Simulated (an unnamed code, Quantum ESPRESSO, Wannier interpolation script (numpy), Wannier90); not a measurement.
**2H MoCl2 monolayer: anomalous Hall and Nernst conductivities from Wannier functions**

Aim: the intrinsic anomalous Hall and Nernst conductivities of 2H MoCl2 monolayer, and how far they are converged.

Program: the unnamed code. Level of theory: PBE, plane waves, spinors with spin–orbit coupling; Wannier interpolation. Results are calculated unless marked as measured.

## (1) Starting point

The cell holds 3 atoms: 1 Mo and 2 Cl. Its edges and angles: a = 3.261 Å, b = 3.261 Å, c = 16.320 Å, α = 90.0°, β = 90.0°, γ = 120.0°. own sheet built from covalent radii, 13 A of vacuum; start for a relaxation. Vacuum lies along c.

Structure file:

```cif
data_structure
_symmetry_space_group_name_H-M 'P 1'
_symmetry_Int_Tables_number 1
_cell_length_a 3.2614
_cell_length_b 3.2614
_cell_length_c 16.3200
_cell_angle_alpha 90.000
_cell_angle_beta 90.000
_cell_angle_gamma 120.000
_cell_volume 150.34
loop_
_atom_site_label
_atom_site_type_symbol
_atom_site_fract_x
_atom_site_fract_y
_atom_site_fract_z
_atom_site_occupancy
Mo1 Mo 0.00000 0.00000 0.50000 1
Cl2 Cl 0.33333 0.66667 0.60158 1
Cl3 Cl 0.33333 0.66667 0.39842 1
```

 

## (2) Coarse relaxation

The built sheet is only a guess, so atoms and in-plane cell are relaxed first, cheaply: no spin–orbit coupling and a coarse mesh. The height of the cell is held.

The input, input.yaml:

```yaml
crystal:
  lattice:
    - [3.26144, 0.0, 0.0]
    - [-1.63072, 2.82449, 0.0]
    - [0.0, 0.0, 16.32]
  atoms:
    - { symbol: Mo, position: [0.0, 0.0, 0.5], spin: 2.0 }
    - { symbol: Cl, position: [0.33333333, 0.66666667, 0.60158297] }
    - { symbol: Cl, position: [0.33333333, 0.66666667, 0.39841703] }
magnetization:
  spin_polarized: true
kpoints:
  mp_grid: { grid: [6, 6, 1] }
scf:
  occupations: { method: fermi_dirac, width: 0.05 }
  max_iter: 100
hamiltonian:
  xc: pbe
relax:
  adjacent_minimum: "off"
  f_tol: 0.05
  max_steps: 40
  cell: { fix: [c, alpha, beta] }
```

Run with:

```console
$ dft run input.yaml --threads 4 --pin off --max-ram 10240MiB --backend cpu --events-out ev --progress --plain --runs-dir out
```

Numbers of over 12 decimals in the logs are rounded to 6 here.

The program printed:

```text
Engine: dft, aarch64-unknown-linux-gnu
Pseudopotentials: kind: paw
Pseudopotential: Mo, paw, valence charge 14, recommended cutoff 420 eV (normal), Mo.paw
Pseudopotential: Cl, paw, valence charge 7, recommended cutoff 420 eV (normal), Cl.paw
Functional definition: PBE
  parameter kappa = 0.804
  parameter beta = 0.066725
[...]
cell:  # Å, volume = 140.6519 Å³
    - [3.154623, 0, 0]
    - [-1.577311, 2.731983, 0]
    - [0, 0, 16.32]
  atoms:
    - { symbol: Mo, position: [3.700743442989876e-17, 3.2895496857430816e-17, 0.5] }
    - { symbol: Cl, position: [0.333333, 0.666667, 0.608242] }
    - { symbol: Cl, position: [0.333333, 0.666667, 0.391758] }
[key lines of the parts left out:]
SCF converged after 7 iterations
Magnetization: 0.7938 μB (14.3969 up, 13.6031 down)
Free energy (F): -7115.693077 eV
Fermi energy:    2.132048 eV
P = ⅓ Tr σ = 0.0188 GPa (0.188 kbar)
```

Run time: 8.3 s. Hardware: 4 threads of Arm Neoverse V1, shared host; peak memory 0.42 GiB.

The steps of the relaxation:

```
step  energy less that of the first step (eV)  largest force component (eV/Å)  pressure (GPa)  volume (Å³)
   1                                   0.0000                          0.6058            0.24       150.34
   2                                  -0.0829                          0.1436           -0.27       138.87
   3                                  -0.0864                          0.0354            0.03       139.70
   4                                  -0.0860                          0.0744            0.06       141.74
   5                                  -0.0872                          0.0000            0.02       140.65
  6*                                  -0.0869                          0.0001            0.02       140.65
```

Relaxation steps marked * repeat the geometry before them on a plane-wave basis chosen anew for their cell, so energy and pressure can jump there. Relaxation step 4 was tried and not accepted.

The run keeps the 12 symmetry operations that it works with, so distortions that break them were not tested.

```
cell as run  before  after  change
      a (Å)   3.261  3.155  -3.3 %
      b (Å)   3.261  3.155  -3.3 %
```

The atoms that moved most (Å, along periodic axes as changes of fractional coordinates times the final cell, across vacuum about the mean position):

```
atom     dx     dy      dz  length
 Cl2  0.000  0.000   0.109   0.109
 Cl3  0.000  0.000  -0.109   0.109
```

Final coordinates:

```
Mo Cl
1.0
     3.15462    0.00000    0.00000
    -1.57731    2.73198    0.00000
     0.00000    0.00000   16.32000
Mo Cl
1 2
Cartesian
  0.0000 0.0000 8.1600
  0.0000 1.8213 9.9265
  0.0000 1.8213 6.3935
```

## (3) Relaxation

A finer mesh and a tighter force limit carry the relaxation on; a new start also renews the basis for the changed cell.

input.yaml, the sections that differ from step 2:

```yaml
crystal:
  lattice:
    - [3.1546225185, 0.0, 0.0]
    - [-1.5773112592, 2.7319832404, 0.0]
    - [0.0, 0.0, 16.32]
  atoms:
    - { symbol: Mo, position: [0.0, 0.0, 0.5], spin: 2.0 }
    - { symbol: Cl, position: [0.3333333333, 0.6666666667, 0.6082419253] }
    - { symbol: Cl, position: [0.3333333333, 0.6666666667, 0.3917580747] }
kpoints:
  mp_grid: { grid: [9, 9, 1] }
relax:
  adjacent_minimum: "off"
  f_tol: 0.01
  max_steps: 60
  cell: { fix: [c, alpha, beta] }
# magnetization, scf, hamiltonian: as in step 2
```

The program printed:

```text
[...]
Crystal: 3 atoms, lattice volume = 140.652 Å³
Basis set: ecut = 420 eV, 2731 PW (Γ), exchange–correlation on 48×48×240 points (8 copies of the dense FFT grid, shifted against one another)
Bands: 19, of which v1, the nominal top of the filled ones, is band 14 counted from 1 (13 counted from 0)
Symmetry: 12 space group operations
[...]
--- Relaxed structure (2 steps of the walk, 2 accepted, 1 SCFs on fresh bases) ---
[...]
cell:  # Å, volume = 139.1458 Å³
    - [3.137687, -2.8712625000431278e-11, 0.0]
    - [-1.568843, 2.717317, 0.0]
    - [0.0, 0.0, 16.32]
  atoms:
    - { symbol: Mo, position: [0.0, -2.8783559898885975e-17, 0.5] }
    - { symbol: Cl, position: [0.333333, 0.666667, 0.608893] }
    - { symbol: Cl, position: [0.333333, 0.666667, 0.391107] }
[key lines of the parts left out:]
SCF converged after 5 iterations
Magnetization: 0.5437 μB (14.2719 up, 13.7281 down)
Free energy (F): -7115.716568 eV
Fermi energy:    2.187125 eV
P = ⅓ Tr σ = 0.0070 GPa (0.070 kbar)
```

It took 6.4 s on 4 threads; peak memory 0.44 GiB.

Relaxation path:

```
step  energy less that of the first step (eV)  largest force component (eV/Å)  pressure (GPa)  volume (Å³)
   1                                   0.0000                          0.0200           -0.12       140.65
   2                                  -0.0013                          0.0018            0.01       139.15
  3*                                  -0.0013                          0.0018            0.01       139.15
```

Relaxation steps marked * repeat the geometry before them on a plane-wave basis chosen anew for their cell, so energy and pressure can jump there.

Forces are held to the 12 operations that the run works with; a distortion that breaks them can't arise in this run.

```
cell as run  before  after  change
      a (Å)   3.155  3.138  -0.5 %
      b (Å)   3.155  3.138  -0.5 %
```

The atoms that moved most (Å, along periodic axes as changes of fractional coordinates times the final cell, across vacuum about the mean position):

```
atom     dx     dy      dz  length
 Cl3  0.000  0.000  -0.011   0.011
 Cl2  0.000  0.000   0.011   0.011
```

Final coordinates:

```cif
data_structure
_symmetry_space_group_name_H-M 'P 1'
_symmetry_Int_Tables_number 1
_cell_length_a 3.1377
_cell_length_b 3.1377
_cell_length_c 16.3200
_cell_angle_alpha 90.000
_cell_angle_beta 90.000
_cell_angle_gamma 120.000
_cell_volume 139.15
loop_
_atom_site_label
_atom_site_type_symbol
_atom_site_fract_x
_atom_site_fract_y
_atom_site_fract_z
_atom_site_occupancy
Mo1 Mo 0.00000 0.00000 0.50000 1
Cl2 Cl 0.33333 0.66667 0.60889 1
Cl3 Cl 0.33333 0.66667 0.39111 1
```

The net moment goes from 0.79 to 0.54 μB between the two meshes, so the state isn't converged in the mesh.

The relaxations use PAW potentials, the runs below norm-conserving ones.

## (4) Self-consistent run

Without spin–orbit coupling the anomalous Hall conductivity of a collinear magnet vanishes, so the run uses two-component states. It also sets the energy scale for the windows of the Wannier step. With the coupling on, the direction of the moments lowers the symmetry and decides which components may be finite. A path through the zone is solved too, as a test for the model.

Starting order: parallel moments, majority spin along (0.00, 0.00, 1.00).

The input, input.yaml:

```yaml
crystal:
  lattice:
    - [3.1376869375, 0.0, 0.0]
    - [-1.5688434687, 2.717316597, 0.0]
    - [0.0, 0.0, 16.32]
  atoms:
    - { symbol: Mo, position: [0.0, 0.0, 0.5], spin: 2.0, spin_axis: [0.0, 0.0, 1.0] }
    - { symbol: Cl, position: [0.3333333333, 0.6666666667, 0.608893038] }
    - { symbol: Cl, position: [0.3333333333, 0.6666666667, 0.391106962] }
kpoints:
  mp_grid: { grid: [8, 8, 1] }
  band_path:
    path:
      - [0.0, 0.0, 0.0]
      - [0.5, 0.0, 0.0]
      - [0.3333333333, 0.3333333333, 0.0]
      - [0.0, 0.0, 0.0]
    npoints: 15
scf:
  occupations: { method: fermi_dirac, width: 0.05 }
  n_extra_bands: 10
  max_iter: 120
hamiltonian:
  xc: pbe
  pseudopotentials: { kind: nc_fr }
magnetization:
  noncollinear: true
  spin_orbit: true
basis:
  ecutwfc: 870.0
output:
  write_bands: true
  eigenvalues: true
checkpoint:
  write: ck
```

The program printed:

```text
Warning: basis.ecutwfc = 870 eV is below the records' recommended 1088.45545 eV, and the density's cutoff is lower with it unless basis.ecutrho_ratio is high enough to keep the records' density cutoff: compare with a run at a higher cutoff
[...]
Crystal: 3 atoms, lattice volume = 139.146 Å³
Basis set: ecut = 870 eV, 8089 PW (Γ)
Bands: 38, of which v1, the nominal top of the filled ones, is band 28 counted from 1 (27 counted from 0)
Symmetry: 6 space group operations + 6 with time reversal
[...]
k-points: 15 of 64 (time reversal used)
Projection manifold: j_resolved (fully-relativistic pseudo-atomic orbitals)
[...]
Starting moments: Σ|m| = 2 μB on 1 of 3 sites
[...]
SCF iter   1: F=—  HF=-2805.777539 eV  |F-HF|=—  |Δ(HF+E_count)|=         —  Δρ=4.98e-2  dr2=2.64e0  dr2_m=7.90e-1  ethr=3.10e-3  |M|=9.17e-1 ∫|m|=9.37e-1 μB  |m|>n=1.3e-1 m-floor=1.3e-1 τ_xc=0.0e0 mc-row=1.3e-1  β_m=0.30  ⟨swp⟩=15.4  Hψ=4433  notcnv=0  defer=4
[...]
SCF iter   8: F=—  HF=-2805.340026 eV  |F-HF|=—  |Δ(HF+E_count)|=   6.23e-3  Δρ=7.69e-3  dr2=1.19e-5  dr2_m=1.89e-2  ethr=1.44e-7  |M|=6.51e-1 ∫|m|=6.74e-1 μB  |m|>n=2.7e-2 m-floor=5.3e-2 τ_xc=5.1e-3 mc-row=5.3e-2 uncertified=24263  β_m=0.30  ⟨swp⟩=4.0  Hψ=1487  notcnv=0  defer=11
[...]
spin-set hold released at iteration 8 (site moments contracting): the magnetisation degrees of freedom join the quasi-Newton model from the next iteration; the mixer history was flushed
SCF iter   9: F=—  HF=-2805.343882 eV  |F-HF|=—  |Δ(HF+E_count)|=   3.86e-3  Δρ=5.99e-3  dr2=1.49e-5  dr2_m=1.15e-2  ethr=4.26e-8  |M|=6.36e-1 ∫|m|=6.57e-1 μB  |m|>n=2.7e-2 m-floor=2.8e-2 τ_xc=4.7e-3 mc-row=2.8e-2 uncertified=24523  β_m=0.62  ⟨swp⟩=4.3  Hψ=1380  notcnv=0  defer=9
[...]
SCF iter  18: F=-2805.350808 eV  HF=-2805.350808 eV  |F-HF|=1.51e-10  |Δ(HF+E_count)|=   2.18e-9  Δρ=3.87e-7  dr2=2.20e-10  dr2_m=3.46e-11  ethr=4.04e-12  |M|=5.59e-1 ∫|m|=5.69e-1 μB  |m|>n=0.0e0 m-floor=0.0e0 τ_xc=1.9e-3 mc-row=0.0e0  ⟨swp⟩=4.6  Hψ=1626  notcnv=0
SCF 1 converged in 18 iterations: F = -2805.350808 eV  dr2 = 2.20e-10
NSCF: frozen V_eff on 46 k-points
SCF converged after 18 iterations
Magnetization: |M| = 0.5587 μB,  M = (-0.0000, +0.0000, +0.5587) μB
Absolute magnetization: 0.5692 μB (∫|m|)
  site 0: m = (-0.0000, +0.0000, +0.3972) μB, |m| = 0.3972 μB  (R = 1.05 Å)
  site 1: m = (-0.0000, +0.0000, +0.0237) μB, |m| = 0.0237 μB  (R = 1.05 Å)
  site 2: m = (-0.0000, +0.0000, +0.0237) μB, |m| = 0.0237 μB  (R = 1.05 Å)
Free energy (F): -2805.350808 eV
[...]
Internal energy: -2805.321988 eV  (E = F + TS)
E sigma→0 (E₀):  -2805.336398 eV
Entropy (-TS):   -0.028821 eV (-9.607 meV/atom)
Fermi energy:    2.224562 eV
[...]
--- Band table (eV; the first three rows and the last of 15) ---
  k-point 0: bands = [... 24 lower, -0.7170, -0.5241, 1.4879, 1.5772, 1.7097, 1.8148, 2.0758, 2.1918, ... 6 higher]
  k-point 1: bands = [... 24 lower, -0.6301, -0.4263, 1.2906, 1.5195, 1.6340, 1.8819, 2.0966, 2.3445, ... 6 higher]
  k-point 2: bands = [... 24 lower, -0.6623, -0.4404, 1.3754, 1.5992, 2.0671, 2.2818, 2.3752, 2.6424, ... 6 higher]
  k-point 14: bands = [... 24 lower, 0.2329, 0.5563, 2.1684, 2.2765, 2.4877, 2.5560, 2.9909, 3.1141, ... 6 higher]
```

Wall time 59 s (4 threads); peak memory 1.4 GiB.

The column dr2 measures how far the density is from self-consistency, as an energy; F and HF (Harris–Foulkes) agree once it is small.

Read from the output:

* Fermi energy: 2.225 eV
* magnetization: 0.5587 μB

Spin moment about the atom, smooth weight 0.5 Å wide by atom:

```
atom  x (μB)  y (μB)  z (μB)   size
 Mo1   0.000   0.000   0.368  0.368
 Cl2   0.000   0.000   0.036  0.036
 Cl3   0.000   0.000   0.036  0.036
```

The largest moment ends at 0.37 μB, far under the largest typed one.

The cutoff lies under the one recommended for these potentials, to save time; total energies need not be converged at it.

## (5) Topological invariants

The run restarts from the converged density, follows the filled states over planes of the zone, and reads parities where the symmetry of the state allows it.

input.yaml, the sections that differ from step 4:

```yaml
kpoints:
  mp_grid: { grid: [8, 8, 1] }
checkpoint:
  read: ck
output:
  topological_invariants: true
# crystal, scf, hamiltonian, magnetization, basis: as in step 4
```

The program printed:

```text
[...]
Crystal: 3 atoms, lattice volume = 139.146 Å³
Basis set: ecut = 870 eV, 8089 PW (Γ)
Bands: 38, of which v1, the nominal top of the filled ones, is band 28 counted from 1 (27 counted from 0)
Symmetry: 6 space group operations + 6 with time reversal
[...]
k-points: 15 of 64 (time reversal used)
[...]
smallest direct gap kept (no minimum is searched for): 3.53e-4 eV, known to 9.8e-4 eV, at k = (0.0664, 0.8936, 0.0000) in reciprocal vectors
  plane       C
  k3 = 0      –   in a cell that reaches it, or an image of one, bands 28 and 29 are not found separated: smallest gap kept 3.53e-4 eV, known to 9.8e-4 eV, at k = (0.0664, 0.8936, 0.0000) in reciprocal vectors
[key lines of the parts left out:]
Converged-ψ floor refinement (derivative, response, wavefunction or occupation consumer): ⟨swp⟩=10.7  Hψ=3300  notcnv=0
SCF converged after 3 iterations
Magnetization: |M| = 0.5587 μB,  M = (-0.0000, -0.0000, +0.5587) μB
Free energy (F): -2805.350808 eV
Fermi energy:    2.224496 eV
```

Elapsed: 63 s, on 4 threads; peak memory 3.4 GiB.

Planes of the zone:

```
normal   place                         result
    b3  centre  bands touch or are unresolved
```

The lowest 28 bands and the next ones touch, or come too close for this mesh to tell, so no index of the whole zone is read.

## (6) Wannier functions

Hall sums need up to millions of k-points, far too many to solve directly. Wannier functions carry the Hamiltonian from a coarse mesh to any point. States in the frozen window are kept exactly on the mesh, and the wide outer window gives the s and p orbitals states to project on.

Trial orbitals: Mo 5s, Mo 4d, Cl 3s and Cl 3p (28 spinor functions). The windows are counted from the Fermi energy of the run before: outer to 10.5 eV above it, frozen to 2.2 eV.

input.yaml, the sections that differ from step 5:

```yaml
checkpoint:
  read: ck
  post_process_only: true
output:
  wannier:
    kmesh: [5, 5, 1]
    projections:
      - { species: Mo, l: s, shell: 5 }
      - { species: Mo, l: d, shell: 4 }
      - { species: Cl, l: s, shell: 3 }
      - { species: Cl, l: p, shell: 3 }
    seedname: w
    disentanglement:
      window: [-16.38, 12.69]
      frozen_window: [-16.38, 4.45]
      conv_tol: 1.0e-07
      mix: 0.5
    minimise: true
    conv_tol: 1.0e-05
    max_iter: 1500
    write_tb: true
    ahc: { kmesh: [20, 20, 1], sigma_tolerance_s_per_cm: 10.0 }
# crystal, kpoints, scf, hamiltonian, magnetization, basis: as in step 5
```

The program printed:

```text
[...]
Crystal: 3 atoms, lattice volume = 139.146 Å³
Basis set: ecut = 870 eV, 8089 PW (Γ)
Bands: 38, of which v1, the nominal top of the filled ones, is band 28 counted from 1 (27 counted from 0)
Symmetry: 6 space group operations + 6 with time reversal
[...]
k-points: 15 of 64 (time reversal used)
Projection manifold: j_resolved (fully-relativistic pseudo-atomic orbitals)
[...]
SCF 1: post-processed at a frozen density
[...]
WARN: eigensolver did not converge (k=0): 4 band(s) unlocked after 20 sweeps at ethr=1.94e-12 eV (storage-precision floor; scheduled 1.00e-12 eV) (lowest unlocked band 34, counted from 0; max residual 7.96e-2 eV among the unlocked bands, 7.96e-2 eV over every band; other slots of this pass that fall short are told together in one closing line; warning suppressed until the next SCF loop or pass starts)
WARN: eigensolver did not converge in 9 slots of this pass, the one above among them; of largest residual over every band (k=3): 4 band(s) unlocked (lowest unlocked band 34, counted from 0; max residual 1.87e-1 eV among the unlocked bands, 1.87e-1 eV over every band); of lowest unlocked band (k=0): band 34
the Wannier pass solved 9 of the 25 points of its mesh, and has the states at the others by symmetry: states obtained by the crystal's operations at points that were solved too leave a residual of 4.36e-13 eV (read by the count's bands and the next), within 1.11e-5 eV
[...]
post-processed at a frozen density (a non-self-consistent diagonalisation pass)
Frozen density: held to its close (this run's Kohn–Sham map moves it by 0.975 times the closing residual that it is held to, a close tighter than 2.5e-8 e/Å³ being held as that figure; up to 4 times is held)
Magnetization: |M| = 0.5587 μB,  M = (-0.0000, -0.0000, +0.5587) μB
Absolute magnetization: 0.5692 μB (∫|m|)
  site 0: m = (-0.0000, +0.0000, +0.3972) μB, |m| = 0.3972 μB  (R = 1.05 Å)
  site 1: m = (-0.0000, -0.0000, +0.0237) μB, |m| = 0.0237 μB  (R = 1.05 Å)
  site 2: m = (-0.0000, +0.0000, +0.0237) μB, |m| = 0.0237 μB  (R = 1.05 Å)
Free energy (F): -2805.350808 eV
[...]
Internal energy: -2805.321988 eV  (E = F + TS)
E sigma→0 (E₀):  -2805.336398 eV
Entropy (-TS):   -0.028821 eV (-9.607 meV/atom)
Fermi energy:    2.224562 eV
[...]
--- Band table (eV; the first three rows and the last of 15) ---
  k-point 0: bands = [... 24 lower, -0.7170, -0.5241, 1.4879, 1.5772, 1.7097, 1.8148, 2.0758, 2.1918, ... 6 higher]
  k-point 1: bands = [... 24 lower, -0.6301, -0.4263, 1.2906, 1.5195, 1.6340, 1.8819, 2.0966, 2.3445, ... 6 higher]
  k-point 2: bands = [... 24 lower, -0.6623, -0.4404, 1.3754, 1.5992, 2.0671, 2.2818, 2.3752, 2.6424, ... 6 higher]
  k-point 14: bands = [... 24 lower, 0.2329, 0.5563, 2.1684, 2.2765, 2.4877, 2.5560, 2.9909, 3.1141, ... 6 higher]
Wannier search: line search 1 of at most 1500: gauge-dependent spread (as the search counts it) 23.3244589 Å², largest recent change 8.8e0 Å² and fall left 4.7e-1 Å² against conv_tol 1.0e-5 Å², 0 stops escaped
[...]
WARN: <dir> 300 periodic images of 300 elements of H(R) lie 4.88e-4 to 1.95e-3 Å beyond their element's nearest image, near the 9.77e-4 Å window within which an element is shared among its images; whether they share it moves the interpolated H(k) by 2.3e-2 eV (Frobenius norm, root mean square over the Brillouin zone); at the model's own mesh points H(k) does not change
```

Wall time 54 s (4 threads); peak memory 1.2 GiB.

This step gave:

| Item | Value |
| --- | --- |
| gauge-invariant spread | 27.19 Å² |
| total spread | 31.93 Å² |
| line searches of the spread | 119 |
| subspace iterations | 66 |

w.ahc.toml

```text
mesh = [20, 20, 1]
sigma_tolerance_s_per_cm = 10.0
# the errors of sigma are of its sum over the zone: they say nothing of the Wannier model that is summed
dis_n_iter = 66
dis_converged = true
minimise_n_iter = 119
minimise_converged = true
minimise_end = "settled"
b_vectors_match_mmn = true
fermi_source = "both-meshes"

[[fermi]]
fermi_ev = 2.2299
sigma_source = "wannier-interpolation"
sigma_s_per_cm = [0.0010, 0.0059, -8.7008]

[fermi.scan]
fermi_ev = 2.2299
bz_sum = "stratified"
sigma_s_per_cm = [0.0010, 0.0059, -8.7008]
sigma_error_s_per_cm = [0.0073, 0.0095, 3.1452]
stratified_sigma_s_per_cm = [0.0010, 0.0059, -8.7008]
stratified_standard_error_s_per_cm = [0.0073, 0.0095, 3.1452]
near_crossing_error_s_per_cm = 6.6944
filled_states_min_max = [18, 24]
cells_refined = 0

[fermi.scan.terms_ang2]
omega_bar = [-0.0000, 0.0000, 0.0106]
d_a = [0.0000, -0.0000, -0.0212]
d_d = [0.0000, 0.0000, 0.0603]
```

The run warns that some states missed the solver's threshold; the test on the path below shows whether that reached the model.

(Continued in part 2 of 2.)

[Logs and program files are shortened in this print: banners, set-up blocks, solver, clock and traceback lines can be left out without a mark of their own.]

[Logs are printed without paths, hosts, clocks, repeated set-up lines and the standing remarks that a program may print on its own settings, such as how far it seeks lower states.]

[Hosts, paths, dates, database ids (printed as entryN), source tags and the programs' standing remarks are cut or masked in the printed files.]

[Where a cell is said to come from a database of computed structures, the database is the Materials Project.]

[Lattice constants of own cells that a recipe calls measured were typed without a cited source.]

[This study's Quantum ESPRESSO runs used version 7.5.]
